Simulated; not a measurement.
# SrO(001) slab, 2 layers: vibrational entropy S against temperature, fitted and tested on a withheld row

System: SrO(001) slab, 2 layers, 2 O and 2 Sr in the cell. Cell as run: a = 3.535, b = 3.535, c = 28.960 Å, angles 90.0, 90.0, 90.0°, 4 atoms. From the study “Lattice dynamics of SrO(001) slab, 2 layers”.

Method: DFT PBEsol, scalar-relativistic, plane waves, PAW. Settings shared by all rows: cutoff 420 eV, 8×8×1 k-mesh, 4×4×1 q-mesh, fixed occupations. Values taken over the cell's volume include its vacuum. The program's warnings: phonon interpolation lacks quadrupole term and symmetry narrowed by fft grid. Without the field, the optical modes at Γ span 108 to 413 cm⁻¹. In a sheet or slab the interpolated bending branch near Γ is rough, since the rotational sum rule isn't imposed. The starting cell was built on a prototype and not taken from a measurement. These are harmonic frequencies at zero temperature: anharmonic shifts, linewidths and thermal expansion are left out.

Harmonic thermodynamic functions per atom, from the density of states. Interpolated from a 4×4×1 q mesh.

Computed values, one withheld:

```
temperature (K)  vibrational entropy S (J/mol-atom/K)
              0                                  0.00
            100                                  8.24
            200                                 19.43
            300                                 27.98
            400                                 34.55
            500                                     ?
            600                                 44.21
            700                                 47.96
            800                                 51.22
            900                                 54.11
           1000                                 56.71
```

Q: Choose a law, fit it, and give the withheld vibrational entropy S (temperature = 500 K).

**Law.** At high temperature the harmonic entropy is S = 3R [ln(T/θ₀) + 1] + b/T², with kθ₀ the geometric mean of ħω, so S − 3R ln T is a straight line in 1/T² (3R = 24.943 J/(mol K), T in K). Only rows from 300 K up are used. In symbols, S − 3R ln T = c0 + c1 (10⁴/T²), with vibrational entropy S in J/mol-atom/K.

**Fit.** Least squares on 7 rows: the means are 0.0371096 for 10⁴/T² and -115.237 for S − 3R ln T; the sums about the means are Sxx = 0.00829651 and Sxy = 0.106914. So c1 = Sxy/Sxx = 12.8866 and c0 = -115.237 − c1 × 0.0371096 = -115.716.

```
temperature (K)    10⁴/T²  S − 3R ln T  computed     fit  computed − fit
            300   0.11111    -114.2917     27.98  27.988          -0.008
            400    0.0625    -114.8975     34.55  34.537           0.013
            600  0.027778    -115.3512     44.21  44.203           0.007
            700  0.020408    -115.4462     47.96  47.953           0.007
            800  0.015625    -115.5169     51.22  51.222          -0.002
            900  0.012346    -115.5649     54.11  54.118          -0.008
           1000      0.01    -115.5929     56.71  56.716          -0.006
```

The intercept is 3R (1 − ln θ₀), so θ₀ = exp(1 − c0/3R) = 281 K, or 195 cm⁻¹.

**Prediction.** At temperature = 500 K, 10⁴/T² = 0.04, the fit gives S − 3R ln T = -115.2005, so the law predicts 39.813 J/mol-atom/K. The computed value is 39.83 J/mol-atom/K, 0.017 above the prediction (under 0.1 % of it). The row lies between fitted rows, so this is an interpolation.

Cost of the run (DFPT phonons, PBEsol, SrO, 4 atoms, k-mesh 8×8×1, cutoff 420 eV, q-mesh 4×4×1): 3.1 min of wall time on 8 threads of Arm Neoverse V1, shared host.

[Logs are printed without paths, hosts, clocks, repeated set-up lines and the standing remarks that a program may print on its own settings, such as how far it seeks lower states.]

[Hosts, paths, dates, database ids (printed as entryN), source tags and the programs' standing remarks are cut or masked in the printed files.]
